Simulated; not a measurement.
# Vibrations at O_i in Si (Fd-3m)

Which modes are local to O_i in Si (Fd-3m), and how do they shift with mass?

Method: plane-wave PAW DFT, LDA; finite-displacement force constants among the atoms nearest to a defect, the others at rest.

## Step 1: The starting structure

The cell holds 217 atoms: 216 Si and 1 O. Cell: a = 16.206 Å, b = 16.206 Å, c = 16.206 Å, α = 90.0°, β = 90.0°, γ = 90.0°. It derives from Si (space group Fd-3m). Nearest the centre at fractional (0.375, 0.375, 0.375): O217 at 0.30 Å, Si105 at 1.59 Å, Si109 at 1.60 Å, Si31 at 3.03 Å, Si106 at 3.04 Å, Si16 at 3.08 Å, Si108 at 3.08 Å, Si78 at 3.12 Å.

The cell's shortest repeat is 16.2 Å.

## Step 2: Vibrational modes, charge 0

Displacing only the atoms next to the defect is far cheaper than the whole cell and serves for modes that stay there; each atom costs up to six self-consistent solves.

The 5 atoms nearest to the defect's light atom are displaced in turn, the others stay at rest.

The input, phon.q0/input.yaml:

```yaml
crystal:
  lattice:
    - [16.20589151, 0.0, 0.0]
    - [0.0, 16.20589151, 0.0]
    - [0.0, 0.0, 16.20589151]
  atoms:
    - { symbol: Si, position: [-0.00028770147, -0.00024234892, -0.00034399893] }
    - { symbol: Si, position: [-0.00120884334, 0.16605600705, 0.16582337898] }
[... 3 atom lines left out ...]
    - { symbol: Si, position: [0.08175906868, 0.24912039215, 0.24905464884] }
[... 5 atom lines left out ...]
    - { symbol: Si, position: [0.16194796872, 0.16185964745, 0.33119991521] }
[... 3 atom lines left out ...]
    - { symbol: Si, position: [0.2433301452, 0.2441427001, 0.41464999446] }
[... 10 atom lines left out ...]
    - { symbol: Si, position: [0.16391102001, 0.33168914131, 0.16377273389] }
[... 3 atom lines left out ...]
    - { symbol: Si, position: [0.24580617015, 0.41597557451, 0.24597723074] }
[... 3 atom lines left out ...]
    - { symbol: Si, position: [0.16695496833, 0.33332560662, 0.49883011458] }
    - { symbol: Si, position: [0.16696529573, 0.49940088288, 0.33358060094] }
    - { symbol: Si, position: [0.08300343516, 0.4165937452, 0.41647566178] }
[... 1 atom line left out ...]
    - { symbol: Si, position: [0.25100800647, 0.41641400294, 0.5826910413] }
    - { symbol: Si, position: [0.25085760574, 0.5832848105, 0.41652654909] }
[... 33 atom lines left out ...]
    - { symbol: Si, position: [0.33087901852, 0.16013585929, 0.16009319561] }
[... 3 atom lines left out ...]
    - { symbol: Si, position: [0.41358649268, 0.24203354234, 0.24151864608] }
[... 3 atom lines left out ...]
    - { symbol: Si, position: [0.33356216176, 0.1681802714, 0.49839781108] }
[... 1 atom line left out ...]
    - { symbol: Si, position: [0.49800011397, 0.16826867633, 0.33311894995] }
    - { symbol: Si, position: [0.41633165171, 0.08347841739, 0.41622073496] }
    - { symbol: Si, position: [0.41714318533, 0.25206794457, 0.58250496624] }
[... 1 atom line left out ...]
    - { symbol: Si, position: [0.581994039, 0.25225049475, 0.41698814573] }
[... 9 atom lines left out ...]
    - { symbol: Si, position: [0.33382160537, 0.49926852509, 0.16734622019] }
    - { symbol: Si, position: [0.49820226387, 0.3331014822, 0.16753369269] }
[... 1 atom line left out ...]
    - { symbol: Si, position: [0.41646235745, 0.41645956848, 0.08311408047] }
    - { symbol: Si, position: [0.41689527731, 0.58329812382, 0.25121276465] }
    - { symbol: Si, position: [0.58209205853, 0.41663919942, 0.25164573288] }
[... 1 atom line left out ...]
    - { symbol: Si, position: [0.31952776845, 0.31703332337, 0.31828932299] }
    - { symbol: Si, position: [0.33432422726, 0.50449804616, 0.50414274385] }
    - { symbol: Si, position: [0.50831164912, 0.33668755103, 0.508629388] }
    - { symbol: Si, position: [0.50593093158, 0.50672231042, 0.33535059227] }
    - { symbol: Si, position: [0.43312273411, 0.43057551414, 0.43183835521] }
    - { symbol: Si, position: [0.41855365265, 0.58637870763, 0.58638339653] }
    - { symbol: Si, position: [0.59017993211, 0.41935805067, 0.59008003911] }
    - { symbol: Si, position: [0.58823179821, 0.58812622376, 0.41885357352] }
    - { symbol: Si, position: [0.33378682084, 0.3337757885, 0.66695571756] }
[... 15 atom lines left out ...]
    - { symbol: Si, position: [0.33364469582, 0.66723576503, 0.33360308792] }
[... 1 atom line left out ...]
    - { symbol: Si, position: [0.50110814776, 0.66845209681, 0.50102686451] }
[... 45 atom lines left out ...]
    - { symbol: Si, position: [0.6667760698, 0.33389344691, 0.33386504053] }
[... 39 atom lines left out ...]
    - { symbol: O, position: [0.38808360045, 0.36156880004, 0.37553088799] }
  host:
    repeats: [3, 3, 3]
    atoms:
      - { symbol: Si, position: [0.0, 0.0, 0.0] }
      - { symbol: Si, position: [0.0, 0.5, 0.5] }
      # ... 6 more atoms of the perfect host
basis:
  ecutwfc: 420
  xc_grid: 2
hamiltonian:
  xc: lda
kpoints:
  mp_grid: { grid: [1, 1, 1] }
scf:
  occupations: { method: fermi_dirac, width: 0.01 }
  max_iter: 100
output: {}
checkpoint:
  read: "../q0.relax_smeared.run"
  write: "../phon.q0.run"
  compress: false
  write_wavefunctions: false
  write_every: 100000
phonons:
  supercell: [1, 1, 1]
  displaced_sites: [77, 104, 106, 108, 216]
```

Launch:

```sh
$ dft run input.yaml --threads 4 --pin off --max-ram 14131MiB --backend cpu --events-out ev --progress --plain --runs-dir out
```

Numbers of over 12 decimals in the logs are rounded to 6 here.

The log of the run:

```text
[... repeated set-up lines and file paths are left out, and long positions are rounded to six places ...]
Engine: dft, aarch64-unknown-linux-gnu
Pseudopotentials: kind: paw
Pseudopotential: Si, paw, valence charge 4, recommended cutoff 420 eV (normal), Si.paw
Pseudopotential: O, paw, valence charge 6, recommended cutoff 420 eV (normal), O.paw
Functional definition: SPW92
  exchange = slater_x
  correlation = pw_c
Crystal: 217 atoms, lattice volume = 4256.168 Å³
Basis set: ecut = 420 eV, 83119 PW (Γ), exchange–correlation on 240×240×240 points (8 copies of the dense FFT grid, shifted against one another)
Bands: 652, of which v1, the nominal top of the filled ones, is band 435 counted from 1 (434 counted from 0)
Symmetry: 1 space group operations
k-points: 1
Non-local potential: Si, projectors of the file, l = 0: 2, l = 1: 2, l = 2: 2
Non-local potential: O, projectors of the file, l = 0: 2, l = 1: 2, l = 2: 1
PAW form: soft (Blöchl's): semilocal exchange-correlation on the pseudo side does not see the compensation charge
PAW frozen core: Si, regenerated for the run's functional, and the local potential with it (the file was generated under x = pbe(κ = 0.804, μ = 0.219515), c = pbe(β = 0.066725))
PAW frozen core: O, regenerated for the run's functional, and the local potential with it (the file was generated under x = pbe(κ = 0.804, μ = 0.219515), c = pbe(β = 0.066725))
PAW one-centre angular grid: Si, 110 points (default); XC on 64 Gauss nodes
PAW one-centre angular grid: O, 110 points (default); XC on 64 Gauss nodes
Initial density: read from a saved state, or passed on in memory by an earlier SCF of this step, an earlier step, the calling program or the single point that the run made first
Stability of the state it starts from, as read at its close in the unpolarized treatment: not read negative (Ritz values of 1 − χ₀K, real part plus size of imaginary part, from 1.1 to 2.0, by its mixing steps under no symmetry)
Initial wavefunctions: those read from a saved state, or passed on in memory by an earlier step or the calling program
Functional: x = slater, c = lda
iter 1 solved again at ethr=2.90e-12 eV; its pass at ethr=3.10e-3 eV (dr2=2.52e-8 eV) is discarded
SCF iter   1: F=—  HF=-132020.088375 eV  |F-HF|=—  |Δ(HF+E_count)|=         —  Δρ=5.89e-7  dr2=2.52e-8  ethr=2.90e-12  ⟨swp⟩=3.0  Hψ=1833  notcnv=0
preconditioner: auto → Resta (q_TF=auto, 2.094 Å⁻¹)  ε∞=5.5  [insulator: Δε(μ)=0.532 eV  Ē_g=7.885 eV  σ=0.010 eV  W_gap=1.00  n_scr=690 (ndim 8)  ℏωp=16.8 eV  f_vac=0.000  D(μ)=0.00/eV (n_scr^D=0)  ε∞_Penn≈5.5]
SCF iter   2: F=—  HF=-132020.088375 eV  |F-HF|=—  |Δ(HF+E_count)|=  2.04e-10  Δρ=3.62e-7  dr2=8.67e-9  ethr=2.90e-12  ⟨swp⟩=2.0  Hψ=653  notcnv=0
SCF iter   3: F=—  HF=-132020.088375 eV  |F-HF|=—  |Δ(HF+E_count)|=   1.19e-9  Δρ=1.63e-7  dr2=1.93e-9  ethr=1.00e-12  ⟨swp⟩=2.0  Hψ=1072  notcnv=0
SCF iter   4: F=—  HF=-132020.088375 eV  |F-HF|=—  |Δ(HF+E_count)|=  8.73e-11  Δρ=7.50e-8  dr2=1.90e-10  ethr=1.00e-12  ⟨swp⟩=2.0  Hψ=1072  notcnv=0
SCF iter   5: F=-132020.088375 eV  HF=-132020.088375 eV  |F-HF|=5.82e-11  |Δ(HF+E_count)|=  8.73e-11  Δρ=1.74e-8  dr2=1.01e-11  ethr=1.00e-12  ⟨swp⟩=5.0  Hψ=2005  notcnv=0
SCF 1 converged in 5 iterations: F = -132020.088375 eV  dr2 = 1.01e-11
[...]
SCF 2 converged in 8 iterations: F = -132020.088306 eV  dr2 = 4.20e-12
[...]
SCF 3 converged in 4 iterations: F = -132020.088295 eV  dr2 = 9.34e-13
[...]
SCF 4 converged in 8 iterations: F = -132020.088304 eV  dr2 = 4.07e-12
[...]
SCF 5 converged in 3 iterations: F = -132020.088332 eV  dr2 = 4.02e-12
[...]
SCF 6 converged in 8 iterations: F = -132020.088304 eV  dr2 = 4.14e-12
[...]
SCF 7 converged in 4 iterations: F = -132020.088316 eV  dr2 = 9.16e-13
[...]
SCF 8 converged in 8 iterations: F = -132020.088323 eV  dr2 = 4.46e-12
[...]
SCF 9 converged in 4 iterations: F = -132020.088297 eV  dr2 = 1.78e-12
[...]
SCF 10 converged in 8 iterations: F = -132020.088325 eV  dr2 = 4.64e-12
[...]
SCF 11 converged in 4 iterations: F = -132020.088294 eV  dr2 = 1.37e-12
[...]
SCF 12 converged in 8 iterations: F = -132020.088327 eV  dr2 = 3.48e-12
[...]
SCF 13 converged in 4 iterations: F = -132020.088298 eV  dr2 = 9.23e-13
[...]
SCF 14 converged in 8 iterations: F = -132020.088326 eV  dr2 = 2.57e-12
[...]
SCF 27 converged in 4 iterations: F = -132020.088330 eV  dr2 = 6.31e-13
[...]
SCF 28 converged in 8 iterations: F = -132020.088331 eV  dr2 = 2.58e-12
[...]
SCF 29 converged in 4 iterations: F = -132020.088327 eV  dr2 = 6.41e-13
[...]
SCF 30 converged in 8 iterations: F = -132020.088334 eV  dr2 = 2.01e-12
[...]
SCF 31 converged in 4 iterations: F = -132020.088329 eV  dr2 = 6.13e-13
SCF converged after 5 iterations
Free energy (F): -132020.088375 eV
Harris-Foulkes:  -132020.088375 eV  (|F-HF|=5.82e-11)
Internal energy: -132020.088375 eV  (E = F + TS)
E sigma→0 (E₀):  -132020.088375 eV
Fermi energy:    6.505259 eV
--- Per-component energies (eV) ---
  E_band       = 943.279461
  E_kinetic    = 9000.389321
  E_local      = -6727.833212  (includes V_loc(G=0)·N_el)
  E_nonlocal   = 5911.215079
  E_hartree    = 1872.139839
  E_xc         = -11941.970978
  E_vxc        = -10313.710570  (∫ρ·V_xc dr)
  E_paw        = -105167.592545  (= ΣΔE_a)
  E_vpaw       = -671.064668  (= ΣTr[D̂ρ^β])
  E_aug_tail   = 0.003801  (compensation charges beyond the density's cutoff)
  E_ewald      = -24984.752038
  E_core_change = 18.312358  (= ΣΔE_core)
  E_smearing   = -0.000000  (= −TS)
  E_closure    = -0.000000  (closes the sum)
  Σ components = -132020.088375   (vs F -132020.088375, Δ=0.00e0)
--- Forces (eV/Å), atoms counted from 1 ---
  atom   1  Si    -0.00018970     0.00032396    -0.00009994
  atom   2  Si    -0.00090848    -0.00085164    -0.00208084
  [... 13 atoms left out ...]
  atom  16  Si    -0.00336816    -0.00128876    -0.00061714
  [... 14 atoms left out ...]
  atom  31  Si    -0.00268850    -0.00088511    -0.00022046
  [... 46 atoms left out ...]
  atom  78  Si    -0.00126438    -0.00267419    -0.00346195
  [... 5 atoms left out ...]
  atom  84  Si    -0.00098196     0.00167097     0.00206606
  [... 20 atoms left out ...]
  atom 105  Si     0.00228229    -0.00548656    -0.00245491
  atom 106  Si     0.00014405     0.00313044     0.00099963
  atom 107  Si     0.00098379     0.00084826     0.00107605
  atom 108  Si     0.00039246     0.00156430    -0.00037743
  atom 109  Si     0.00387770    -0.00300301     0.00197303
  [... 107 atoms left out ...]
  atom 217  O      0.00529950     0.00624758     0.00568624
  max |Σ_I F_I| component: 4.85e-7 eV/Å
--- Band table (eV) ---
  k-point 0: bands = ["-14.1550", "-5.8305", "-5.4007", "-5.3525", [... 644 left out ...] "10.3242", "10.3364", "10.3382", "10.3396"]
--- Phonons: 30 displaced members + reference (amplitude 0.0025 Å, Σ member SCF iterations 178) ---
  symmetry images taken by strict's conditions (phonons.symmetry_images: auto; settled by no image being taken that strict refuses)
  force constants formed among 5 of 217 sites (Si 77, Si 104, Si 106, Si 108, O 216); the other 212 at rest. The modes move the named sites alone.
  the frequencies, the zero-point energy and the sums are of the block with the acoustic sum rule laid on its rows. Row sums over every site: 1.7e-4 eV/Å² at the most
  transpose residual: 1.9e-4 eV/Å²
  largest component of a force at the reference: 6.2e-3 eV/Å on a named site, 4.1e-3 eV/Å on a site at rest
  frequencies among the named sites at Γ of the cell (cm⁻¹): 105.64 142.42 188.42 240.49 258.04 344.88 346.20 385.41 387.53 387.87 390.28 477.91 478.06 602.02 1109.28
  unstable modes among the named sites: 0
  frequencies as built, with no sum rule (cm⁻¹): 105.63 142.41 188.42 240.48 258.04 344.88 346.20 385.41 387.53 387.87 390.28 477.91 478.06 602.02 1109.28
  zero-point energy: 0.362311 eV/cell   skipped modes (ω ≤ 0): 0
  not written: the harmonic force-constant file, the file of eigenvectors (these modes' are written with the force constants), the density of states and the dispersion, which are of every site
```

Elapsed: 45 min, on 4 threads of Arm Neoverse V1, shared host; peak memory 6.4 GiB.

Frequencies (cm⁻¹): 106, 142, 188, 240, 258, 345, 346, 385, 388, 388, 390, 478, 478, 602, 1109.

The highest modes, neighbours within 0.3 cm⁻¹ together, with the atoms that hold the largest share of the mass-weighted motion:

```tsv
mode (cm⁻¹)	modes	mostly on	share
1109	1	O217	0.80
602	1	2 Si atoms	0.96
478	2	4 Si atoms	1.00
390	1	4 Si atoms	1.00
388	1	3 Si atoms	0.96
388	1	4 Si atoms	1.00
385	1	4 Si atoms	0.99
346	1	4 Si atoms	1.00
345	1	4 Si atoms	1.00
258	1	4 Si atoms	0.93
240	1	4 Si atoms	0.97
```

Displacements in the mode at 1109 cm⁻¹, the longest set to 1:

```tsv
atom	x	y	z
O217	0.58	0.58	0.58
Si105	-0.18	-0.12	-0.15
Si109	-0.12	-0.18	-0.15
```

The same force constants with one atom's mass changed (harmonic; one of equivalent atoms and modes; a selection: the three modes with most weight on each atom were tried, and rows pass where the shift fits the atom's share).

```tsv
atom	mass (u)	new mass (u)	mode (cm⁻¹)	with the new mass (cm⁻¹)	old over new
O217	15.999	17.999	1109	1059	1.048
O217	15.999	17.999	142	135	1.056
O217	15.999	17.999	106	100	1.058
Si105	28.085	29.974	602	593	1.016
Si109	28.085	29.974	478	470	1.017
```

## Step 3: Summary of results

| Item | Value |
| --- | --- |
| atoms displaced | 5 |
| highest modes | 1109, 602, 478 (2 modes), 390 cm⁻¹ |
| highest mode lies on | O217, share 0.80 |

The highest mode among the displaced atoms lies at 1109 cm⁻¹, with a share of 0.80 on O217. More than 3 % above the host's highest zone-centre mode (514 cm⁻¹, from a linear-response run of the host's unit cell, which may be at another functional or a lower cutoff, so it is good to some per cent) lie 1109 cm⁻¹ (O217), 602 cm⁻¹ (2 Si atoms). A mode above the host's spectrum can't spread into the crystal, and holding atoms can only lower the highest mode, so that one is local unless the host has higher modes off the zone centre. In the relaxed cell the nearest neighbours of O217 are Si105 at 1.62 Å, Si109 at 1.62 Å and Si107 at 2.93 Å. Limits: harmonic modes at zero temperature, the far atoms held, one cell of 217 atoms sampled at the zone centre, and LDA's own bond lengths, which move frequencies by a few per cent.

[Logs are printed without paths, hosts, clocks, repeated set-up lines and the standing remarks that a program may print on its own settings, such as how far it seeks lower states.]

[Hosts, paths, dates, database ids (printed as entryN), source tags and the programs' standing remarks are cut or masked in the printed files.]

[For some hosts the program warned that the k-mesh of the response run may be too coarse for force constants and the static dielectric constant; such warnings are not shown here.]
